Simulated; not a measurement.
# Phonon-limited resistivity of TiMn2 in the C11b ordering, part 2 of 4

Question: is the lattice of TiMn2 in the C11b ordering stable, and if so, what are its coupling constant and resistivity?

DFT PBEsol, scalar-relativistic, plane waves, PAW.

So far. Step 4 (Relaxing cell and atoms): The largest force is now 0.0020 eV/Å and the largest stress component 0.0063 GPa. Step 5 (Relaxing tightly for phonons): The largest force is now 1.5e-4 eV/Å and the largest stress component 0.0036 GPa, small enough for phonons. The relaxed cell has a = 2.868, c = 8.667 Å (conventional setting).

The structure was built from a prototype and need not be the compound's stable phase.

### 6. Phonons: q 2×2×2, k 6×6×6

Couplings are defined for a stable lattice alone, so phonons come first.

File input.yaml:

```yaml
crystal:
  lattice:
    - [2.867631212, 0.0, 0.0]
    - [0.0, 2.867631212, 0.0]
    - [1.433815606, 1.433815606, 4.333630161]
  atoms:
    - { symbol: Ti, position: [0.0, 0.0, 0.0] }
    - { symbol: Mn, position: [0.6733431373, 0.6733431373, 0.6533137255] }
    - { symbol: Mn, position: [0.3266568627, 0.3266568627, 0.3466862745] }
kpoints:
  mp_grid: { grid: [6, 6, 6] }
hamiltonian:
  xc: pbesol
scf:
  occupations: { method: methfessel_paxton, width: 0.2 }
output:
  eigenvalues: true
phonons:
  method: dfpt
  qmesh: [2, 2, 2]
  temperatures: { t_max: 1000, t_step: 50 }
  qpath:
    path:
      - [[0.0, 0.0, 0.0], [0.5, 0.5, 0.5], [0.5, 0.5, 0.75], [0.5, 0.0, 0.5], [0.0, 0.0, 0.0], [0.0, 0.0, 0.5], [0.44526654, 0.0, 0.72263327]]
      - [[0.55473346, 0.0, 0.27736673], [0.0, 0.0, 0.0]]
      - [[0.5, 0.5, 0.5], [0.55473346, 0.44526654, 0.5]]
      - [[0.44526654, 0.44526654, 0.94526654], [0.0, 0.0, 0.5]]
    npoints: 10
```

On the command line:

```
dft run input.yaml --threads 4 --pin off --max-ram 8192MiB --backend cpu --events-out ev --progress --plain --runs-dir out
```

Numbers of over 12 decimals in the logs are rounded to 6 here.

The log of the run:

```text
Warning: phonons: the dynamical matrix that this run interpolates holds no multipole term above the dipole-dipole one, and a site of this crystal is no centre of inversion, so its interpolated transverse optical and acoustic branches and sound speeds can stay off near Gamma, and the density of states and the thermodynamics with them. What a run solves at a wave vector of phonons.qpoints, Gamma apart, where the deck admits one, is free of this, and under fd what a larger phonons.supercell samples
[...]
Crystal: 3 atoms, lattice volume = 35.637 Å³
Basis set: ecut = 420 eV, 691 PW (Γ), exchange–correlation on 64×64×64 points (8 copies of the dense FFT grid, shifted against one another)
Bands: 26, of which v1, the nominal top of the filled ones, is band 21 counted from 1 (20 counted from 0)
Symmetry: 16 space group operations
k-points: 30 of 216
[...]
SCF iter   1: F=—  HF=-10211.983839 eV  |F-HF|=—  |Δ(HF+E_count)|=         —  Δρ=2.41e-2  dr2=1.67e-1  ethr=1.77e-3  ⟨swp⟩=3.0  Hψ=2360  notcnv=0
[...]
SCF iter  10: F=-10211.962769 eV  HF=-10211.962769 eV  |F-HF|=7.28e-12  |Δ(HF+E_count)|=  3.64e-12  S|Δr|=    0.00e0  Δρ=1.22e-7  dr2=6.06e-12  ethr=1.00e-12  ⟨swp⟩=5.0  Hψ=3406  notcnv=0
SCF 1 converged in 10 iterations: F = -10211.962769 eV  dr2 = 6.06e-12
[...]
SCF iter   2: F=-10211.962769 eV  HF=-10211.962769 eV  |F-HF|=0.00e0  |Δ(HF+E_count)|=  3.71e-10  S|Δr|=    0.00e0  Δρ=5.29e-8  dr2=5.93e-13  ethr=1.00e-12  ⟨swp⟩=2.3  Hψ=2904  notcnv=0
SCF 2 converged in 2 iterations: F = -10211.962769 eV  dr2 = 5.93e-13
phonons: the bands overlap, so this run is a metal and interpolates without the dipole-dipole term. If the crystal is really an insulator or semiconductor, its LO-TO splitting is missing
NSCF: frozen V_eff on 30 k-points
[...]
DFPT response loops at q = (0, 0, 0) (fractional): preconditioner auto → Kerker (q_TF=auto, 2.804 Å⁻¹) (partly filled bands, converged f_vac=0.000); β = 1.00, the filter's whole step (`scf.mixing.beta` (0.50) is not read by the response loops under this deck's `scf.mixing.preconditioner`; to damp them name `kerker` or `kerker_dos`, under which they read `scf.mixing.beta`, and type it under 1.00, their step now; both keys bind the ground state too); Broyden in place of MSR1
[...]
SCF converged after 10 iterations
Stability not checked: this state was not tested for a lower state beside it, because cold or Methfessel-Paxton smearing, or corrected tetrahedra, fill the levels in a way that the test cannot read (fill_not_monotonic; see scf.lower_state_search)
Free energy (F): -10211.962769 eV
[...]
Internal energy: -10211.964752 eV  (E = F + TS)
E sigma→0 (E₀):  -10211.963265 eV
Entropy (-TS):   0.001983 eV (0.661 meV/atom)
Fermi energy:    18.956944 eV
Step filling:    the computed levels leave a gap of 0.0020 eV = 0.0 smearing widths at the electron count; against every level under it full and every level over it empty, smearing changes F+E_penalty+E_count by -2.130 meV and its σ→0 estimate by -2.625 meV
[...]
--- Band table (eV; the first three rows and the last of 30) ---
  k-point 0: bands = [... 17 lower, 17.7437, 17.7742, 17.7742, 18.8893, 18.8893, 19.7746, 20.1088, 20.1955, ... 1 higher]
  k-point 1: bands = [... 17 lower, 17.7525, 17.7525, 17.7935, 18.7140, 18.7140, 19.6681, 19.9888, 20.0272, ... 1 higher]
  k-point 2: bands = [... 17 lower, 17.7087, 17.7087, 17.9086, 18.4576, 18.4576, 19.4493, 19.5748, 19.7744, ... 1 higher]
  k-point 29: bands = [... 17 lower, 16.5565, 16.9012, 18.3896, 19.3803, 19.4017, 19.5249, 19.5420, 19.8131, ... 1 higher]
--- Phonons (Γ-DFPT): 4 representative perturbations + reference (Σ response iterations 13) ---
  ASR residual: 1.489e-4 → 0.000e0 eV/Å²; symmetrization residual: 2.047e-6 eV/Å²
  ASR residual per site (eV/Å²): 2.74e-5 1.49e-4 1.49e-4
  Γ frequencies (cm⁻¹): 0.00 0.00 0.00 199.45 199.45 238.09 238.09 329.82 340.80
--- Phonons (arbitrary-q DFPT): 4 irreducible q on the 2×2×2 mesh ---
  q = [0.0000, 0.0000, 0.0000] (star 1, of the zone-centre solve; hermiticity 2.72e-7, symmetrization 1.08e-13): -0.00 0.00 0.00 199.45 199.45 238.09 238.09 329.82 340.80
  q = [0.0000, 0.0000, -0.5000] (star 1, 4 solved perturbations in 152 linear systems a pass and spin channel, the states on 46 of 216 k-point pairs; hermiticity 6.03e-4, symmetrization 6.51e-4): 134.08 134.08 138.77 138.77 213.75 222.25 222.25 238.33 283.99
  q = [0.0000, -0.5000, 0.0000] (star 4, 6 solved perturbations on 68 of 216 k-point pairs; hermiticity 1.78e-4, symmetrization 2.63e-4): 181.44 183.53 184.55 202.17 220.76 236.37 283.21 321.44 360.78
[...]
sum rule: each row above includes the acoustic sum rule's correction from the zone centre's row sums; it moved no ω² by more than (0.86 cm⁻¹)²
  mesh force constants: q→R imaginary residual 2.11e-17; ASR residual 1.489e-4 → 0.000e0 eV/Å²; symmetrization residual 5.329e-15 eV/Å²
  interpolated dispersion: 94 rows × 9 modes
  density of states and harmonic sums: on the 24×24×14 q-mesh, interpolated from the force constants of a 2×2×2 supercell (no non-analytic term)
  largest difference from the sums on the solved wave vectors: F 5.44e-2 eV, S 8.67e-5 and C_V 3.23e-5 eV/K
  zero-point energy: 0.132696 eV/cell   skipped modes (ω ≤ 0): 3   left out of the sums: 4.13e-5 of the cell's modes: C_V's classical limit lies that fraction below 3 k_B per atom; for a crystal, a wire or a layer, F and S can be off by more, and a phonons.interpolated_qmesh denser along its periods is the remedy for the sampling
```

The job ended after 32 s (4 threads of Arm Neoverse V1, shared host; peak memory 0.59 GiB).

In the SCF lines HF is the Harris–Foulkes energy and dr2 the Hartree energy of the density residual, in eV; the loop may stop once dr2 is under the threshold and the program's other checks hold. Hψ counts applications of the Hamiltonian.

This step gave:

* zero point energy: 0.1327 eV/cell
* share of imaginary modes in the plain interpolation between solved wavevectors: 0
* highest frequency, solved or plainly interpolated: 360.8 cm⁻¹
* Debye temperature (second moment): 455 K

Solved on the 2×2×2 mesh alone; all other wavevectors are interpolated. Phonon branches along the path, in cm⁻¹:

```
     point  branch 1  branch 2  branch 3  branch 4  branch 5  branch 6  branch 7  branch 8  branch 9
         Γ         0         0         0       199       199       238       238       330       341
   halfway       145       180       211       215       245       274       294       305       312
         X       200       222       234       250       255       265       282       341       346
   halfway       204       223       231       248       253       263       286       342       345
         P       209       226       226       241       259       259       288       343       343
   halfway       194       215       215       230       242       250       296       308       350
         N       181       184       184       202       221       236       283       321       361
   halfway       115       122       201       201       220       221       281       310       328
         Γ         0         0         0       199       199       238       238       330       341
   halfway        70        70       127       185       185       229       229       280       330
         M       134       134       139       139       214       222       222       238       284
   halfway       146       159       174       187       219       234       237       284       289
         S       170       187       195       198       224       226       282       316       357
jump to S0       170       187       195       198       224       226       282       316       357
   halfway       122       124       206       211       216       225       290       322       324
         Γ         0         0         0       199       199       238       238       330       341
 jump to X       200       222       234       250       255       265       282       341       346
   halfway       201       222       234       250       255       262       284       340       345
         R       202       222       233       248       253       257       287       338       344
 jump to G       202       222       233       248       253       257       287       338       344
   halfway       183       196       196       197       231       239       266       291       291
         M       134       134       139       139       214       222       222       238       284
```

The phonon branches as a text plot (rows in cm⁻¹; labels by their first letter):

```
    353 |               ******                ****
    338 |***     *******      *  *****       *    * ******
    323 |*****  *      *  *********** *        ******** ***
    308 |    ***        **      *    * *    ***           **
    293 |     * **  **** *                 **  ****     *******
    278 |    **** **      *******     * ***   *    *   *   * * **
    263 |   **  *******          *     *   * *      *  *    *
    248 | *** **  ********        *       * *        ******* **
    233 |**  * ****************  ****** *********** *************
    218 |  ** ******* ************     ****** *    **  *****   **
    203 |***** ** *******************        ****************
    188 |    *   *       *****       **     *****  *       ***
    173 |     * *            *         *   **  **            **
    158 |   ** *              *           ** **  *            **
    143 |     *               **        *****     * *          **
    128 |   **                 ***    * **
    113 |  *                    *
     98 |   *                     *    *           * *
     83 |  *                     *   *              *
     68 |  *                     *    *
     53 | *                       **                 **
     38 | *                          *
     23 |                          **                 *
      8 |*                          *
         Γ         X P      N       Γ   M     S|S    Γ|R|G      M
```

Lowest modes at the softest wavevector of the mesh. Modes at q = (0.000, 0.000, 0.500), with each element's share of the kinetic energy:

| mode | frequency (cm⁻¹) | Ti % | Mn % |
| --- | --- | --- | --- |
| 1 | 134.1 | 0 | 100 |
| 2 | 134.1 | 0 | 100 |
| 3 | 138.8 | 57 | 43 |
| 4 | 138.8 | 57 | 43 |
| 5 | 213.8 | 0 | 100 |
| 6 | 222.3 | 43 | 57 |

Displacements in mode 2 (134.1 cm⁻¹), the largest set to 1, in the home cell:
```
Ti1  0.00  0.00  0.00
Mn2 -1.00 -0.12  0.00
Mn3 -1.00 -0.12  0.00
```

Displacements in mode 6 (222.3 cm⁻¹), the largest set to 1, in the home cell:
```
Ti1  1.00  0.00  0.00
Mn2  0.77  0.00  0.00
Mn3 -0.77  0.00  0.00
```

Among the solved wavevectors the lowest mode, translations apart, is 134 cm⁻¹, so these are real on this k mesh.

### 7. Electron–phonon run: q 2×2×2, k 6×6×6, scattering 12×12×12

A first run on coarse meshes.

Changes to input.yaml since step 6:

```diff
@@ -28 +28,5 @@
     npoints: 10
+  electrical_resistivity:
+    mesh: [12, 12, 12]
+    temperatures: [20.0, 50.0, 77.0, 100.0, 150.0, 200.0, 300.0, 400.0, 600.0, 800.0]
+  electron_occupations: "off"
```

The log of the run:

```text
[...]
Crystal: 3 atoms, lattice volume = 35.637 Å³
Basis set: ecut = 420 eV, 691 PW (Γ), exchange–correlation on 64×64×64 points (8 copies of the dense FFT grid, shifted against one another)
Bands: 26, of which v1, the nominal top of the filled ones, is band 21 counted from 1 (20 counted from 0)
Symmetry: 16 space group operations
k-points: 30 of 216
[...]
SCF iter   1: F=—  HF=-10211.983839 eV  |F-HF|=—  |Δ(HF+E_count)|=         —  Δρ=2.41e-2  dr2=1.67e-1  ethr=1.77e-3  ⟨swp⟩=3.0  Hψ=2360  notcnv=0
[...]
SCF iter  10: F=-10211.962769 eV  HF=-10211.962769 eV  |F-HF|=7.28e-12  |Δ(HF+E_count)|=  3.64e-12  S|Δr|=    0.00e0  Δρ=1.22e-7  dr2=6.06e-12  ethr=1.00e-12  ⟨swp⟩=5.0  Hψ=3406  notcnv=0
SCF 1 converged in 10 iterations: F = -10211.962769 eV  dr2 = 6.06e-12
[...]
SCF iter   2: F=-10211.962769 eV  HF=-10211.962769 eV  |F-HF|=0.00e0  |Δ(HF+E_count)|=  3.71e-10  S|Δr|=    0.00e0  Δρ=5.29e-8  dr2=5.93e-13  ethr=1.00e-12  ⟨swp⟩=2.3  Hψ=2904  notcnv=0
SCF 2 converged in 2 iterations: F = -10211.962769 eV  dr2 = 5.93e-13
[...]
SCF iter   1: F=—  HF=-10211.983839 eV  |F-HF|=—  |Δ(HF+E_count)|=         —  Δρ=2.41e-2  dr2=1.67e-1  ethr=1.77e-3  ⟨swp⟩=3.0  Hψ=2360  notcnv=0
[...]
SCF iter  10: F=-10211.962769 eV  HF=-10211.962769 eV  |F-HF|=7.28e-12  |Δ(HF+E_count)|=  3.64e-12  S|Δr|=    0.00e0  Δρ=1.21e-7  dr2=6.04e-12  ethr=1.00e-12  ⟨swp⟩=3.0  Hψ=1911  notcnv=0
SCF 3 converged in 10 iterations: F = -10211.962769 eV  dr2 = 6.04e-12
[...]
SCF converged after 10 iterations
[...]
Free energy (F): -10211.962769 eV
[...]
Internal energy: -10211.964752 eV  (E = F + TS)
E sigma→0 (E₀):  -10211.963265 eV
Entropy (-TS):   0.001983 eV (0.661 meV/atom)
Fermi energy:    18.956944 eV
[...]
--- Band table (eV; the first three rows and the last of 30) ---
  k-point 0: bands = [... 17 lower, 17.7437, 17.7742, 17.7742, 18.8893, 18.8893, 19.7746, 20.1088, 20.1955, ... 1 higher]
  k-point 1: bands = [... 17 lower, 17.7525, 17.7525, 17.7935, 18.7140, 18.7140, 19.6681, 19.9888, 20.0272, ... 1 higher]
  k-point 2: bands = [... 17 lower, 17.7087, 17.7087, 17.9086, 18.4576, 18.4576, 19.4493, 19.5748, 19.7744, ... 1 higher]
  k-point 29: bands = [... 17 lower, 16.5565, 16.9012, 18.3896, 19.3803, 19.4017, 19.5249, 19.5420, 19.8131, ... 1 higher]
[...]
ASR residual: 6.200e-5 → 0.000e0 eV/Å²; symmetrization residual: 1.149e-7 eV/Å²
  ASR residual per site (eV/Å²): 2.09e-5 6.20e-5 6.20e-5
  Γ frequencies (cm⁻¹): 0.00 0.00 0.00 199.45 199.45 238.09 238.09 329.83 340.81
--- Phonons (arbitrary-q DFPT): 4 irreducible q on the 2×2×2 mesh ---
[...]
interpolated dispersion: 94 rows × 9 modes
[...]
--- Electrical resistivity: potentials and phonons of a 2×2×2 supercell ---
  scattering by harmonic phonons alone, with no dipole-dipole term; scattering by other electrons, impurities, surfaces and spin disorder is left out, and so is spin–orbit coupling
  the resistivity is that of a variational response, whose dependence on the energy is improved iteratively
  at the Fermi level of each mesh (of a tensor a third of its trace):
           mesh   spin    states/(eV spin)  plasma energy (eV)         λ      λ_tr    ħω_log (meV)
       12×12×12                     1.2259              4.3969    0.3087    0.3128          27.025
          6×6×6                     1.2690              4.2307    0.2897    0.3237          27.157
          3×3×3                     1.2476              3.9463    0.3156    0.3329          28.297
  resistivity on the deck's mesh, µΩ·cm:
     T (K)       trace/3  mesh converged            xx            yy            zz    lowest order   relaxation time
     20.00     1.5633e-3              no     1.4037e-3     1.4037e-3     1.8825e-3       3.2618e-3         2.5068e-3
     50.00     1.7645e-1              no     1.5434e-1     1.5434e-1     2.2066e-1       3.0762e-1         1.8597e-1
     77.00      1.0696e0              no     9.2329e-1     9.2329e-1      1.3621e0        1.5065e0          1.0910e0
    100.00      2.4454e0              no      2.1008e0      2.1008e0      3.1346e0        3.0530e0          2.4825e0
    150.00      6.2743e0              no      5.3649e0      5.3648e0      8.0931e0        6.9462e0          6.3547e0
    200.00      1.0220e1              no      8.7270e0      8.7270e0      1.3207e1        1.0874e1          1.0344e1
    300.00      1.7550e1              no      1.4987e1      1.4987e1      2.2676e1        1.8311e1          1.7747e1
    400.00      2.4314e1              no      2.0791e1      2.0791e1      3.1362e1        2.5335e1          2.4571e1
    600.00      3.7112e1              no      3.1853e1      3.1853e1      4.7629e1        3.8995e1          3.7464e1
    800.00      4.9509e1              no      4.2660e1      4.2660e1      6.3208e1        5.2890e1          4.9954e1
  mean free path at 20 K (of a tensor a third of its trace): 93456 nm by what each carries, 63384 by the Fermi surface alone
[...]
Hall coefficient in a weak field at 50 K (a third of the trace): 3.939e-10 m³/C (as a tensor it moves by 15.2 % between the two finest meshes); by each state's relaxation time: 3.745e-10 m³/C; by a constant relaxation time: 2.471e-10 m³/C
[...]
the resistivity times a path that all electrons share, by the Fermi surface of the deck's mesh alone (a third of the trace): 9.953e-16 Ω·m²
  not converged in the mesh (λ; λ_tr; the resistivity at 20 K by 50.92 %; the resistivity at 50 K by 17.50 %; the resistivity at 77 K by 25.02 %; the resistivity at 100 K by 25.34 %; the resistivity at 150 K by 24.23 %; the resistivity at 200 K by 23.11 %; the resistivity at 300 K by 21.50 %; the resistivity at 400 K by 20.26 %; the resistivity at 600 K by 18.67 %; the resistivity at 800 K by 17.84 %): between neighb [...]
  vibrations of 8 cells: unjudged by the run; compare a larger repeat
  the changes of the potential over all sites missed a rigid shift's by 0.00 % (the site terms' by 0.01 %)
  between the force constants' wavevectors the phonons are obtained by Fourier interpolation alone: phonons.electron_occupations is off
```

The job ended after 2.6 min (4 threads; peak memory 1.5 GiB).

This step gave:

- resistivity at 300 K: 17.55 μΩ cm, mean of the axes
- coupling constant λ: 0.3087
- density of states at the Fermi level: 1.226 states/eV a spin and cell
- log mean phonon energy ħω_log: 27.02 meV
- transport coupling constant λ_tr: 0.3077, 0.3077, 0.3232 (xx, yy, zz)
- Drude plasma energy: 4.656, 4.656, 3.826 eV (xx, yy, zz)
- resistivity times mean free path: 8.7, 8.7, 12.46 × 10⁻¹⁶ Ω m² (xx, yy, zz)
- second-moment phonon energy ħω₂: 28.65 meV, from the broadened α²F curve

Some points of the scattering mesh along the symmetry lines, up to three branches each (those of largest λ), at most 39 rows; the frequencies are those of the scattering step, which can differ from the solved and plainly interpolated ones; single rows converge slowly. Mode couplings:

```
    q1      q2      q3  branch  ħω (meV)     λ_q  half width (meV)
0.4167  0.4167  0.4167       3     28.36  0.0265            0.0821
0.4167  0.4167  0.4167       5     32.65  0.0184            0.0754
0.4167  0.4167  0.4167       6     32.98  0.0168            0.0703
   0.5  0.1667  0.5833       1     23.28  0.0306             0.064
   0.5  0.1667  0.5833       2      24.9  0.0266            0.0634
   0.5  0.1667  0.5833       3        26  0.0319            0.0831
0.1667       0  0.1667       4     24.95    0.12             0.287
0.1667       0  0.1667       5     26.34   0.105             0.281
0.1667       0  0.1667       7     32.54  0.0422             0.172
     0       0  0.3333       4     21.37   0.102             0.179
     0       0  0.3333       6     27.95   0.191             0.576
     0       0  0.3333       7     27.95   0.191             0.576
     0       0     0.5       6     27.56  0.0645             0.189
     0       0     0.5       7     27.56  0.0645             0.189
     0       0     0.5       8     29.55   0.121             0.406
```

By its own test the run is not converged in the mesh. λ = 0.309 and 17.6 μΩ cm at 300 K. The run's own test puts 22 % between its two finest meshes on the component of the resistivity at 300 K that moves most, so it is not converged.

(Part 2 of 4 ends here.)

[Logs are printed without paths, hosts, clocks, repeated set-up lines and the standing remarks that a program may print on its own settings, such as how far it seeks lower states.]

[Hosts, paths, dates, database ids (printed as entryN), source tags and the programs' standing remarks are cut or masked in the printed files.]
